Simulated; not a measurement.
# Calculated records

```json
{"subject": "Os(0001) / 4.0 Å vacuum / Ru(0001) under bias", "lattice_ang": [[2.7341, 0.0, 0.0], [-1.3671, 2.3678, 0.0], [0.0, 0.0, 64.8238]], "atoms": [["Os", 0.3333, 0.6667, 0.108], ["Os", 0.6667, 0.3333, 0.1413], ["Os", 0.3333, 0.6667, 0.1746], ["Os", 0.6667, 0.3333, 0.2079], ["Os", 0.3333, 0.6667, 0.2413], ["Os", 0.6667, 0.3333, 0.2746], ["Os", 0.3333, 0.6667, 0.3079], ["Os", 0.6667, 0.3333, 0.3412], ["Os", 0.3333, 0.6667, 0.3745], ["Os", 0.6667, 0.3333, 0.4079], ["Os", 0.3333, 0.6667, 0.4412], ["Os", 0.6667, 0.3333, 0.4745], ["Ru", 0.6667, 0.3333, 0.5362], ["Ru", 0.3333, 0.6667, 0.5685], ["Ru", 0.6667, 0.3333, 0.6009], ["Ru", 0.3333, 0.6667, 0.6332], ["Ru", 0.6667, 0.3333, 0.6656], ["Ru", 0.3333, 0.6667, 0.6979], ["Ru", 0.6667, 0.3333, 0.7303], ["Ru", 0.3333, 0.6667, 0.7626], ["Ru", 0.6667, 0.3333, 0.795], ["Ru", 0.3333, 0.6667, 0.8273], ["Ru", 0.6667, 0.3333, 0.8597], ["Ru", 0.3333, 0.6667, 0.892]], "method": "plane-wave DFT, PBEsol, PAW files; density and current solved under bias between two reservoirs (Landauer), atoms on ideal sites; PAW set soft_1 (and 1 further level or step)", "program": "unnamed code", "settings_of_one_run": "cutoff 420 eV, 8×8×1 k-mesh, Fermi-Dirac occupations, smearing width 0.1 eV, left face Os(0001), right face Ru(0001), gap 4 A, plane to plane, PAW set soft 1", "cost": "1 run, 15 min in all on 4 threads of Arm Neoverse V1, shared host (the runs of this entry)", "notes": "The program’s warnings: xc potential rough in thin density. On every other k-point the current differs by up to 5.4 % (at -0.5 V), a sign, though no proof, that the mesh serves. Spin-orbit coupling is left out, which matters for Os.", "results": {"conductance_at_0_v": "3.1e14 S/m²", "current_density_at_minus_1_v": "-2.21e14 A/m²", "current_density_at_minus_0p5_v": "-1.18e14 A/m²", "current_density_at_0p5_v": "1.34e14 A/m²", "current_density_at_1_v": "2.60e14 A/m²", "voltage_drop_at_1_v": "0.753 V"}}
```

[Logs are printed without paths, hosts, clocks, repeated set-up lines and the standing remarks that a program may print on its own settings, such as how far it seeks lower states.]

[Hosts, paths, dates, database ids (printed as entryN), source tags and the programs' standing remarks are cut or masked in the printed files.]
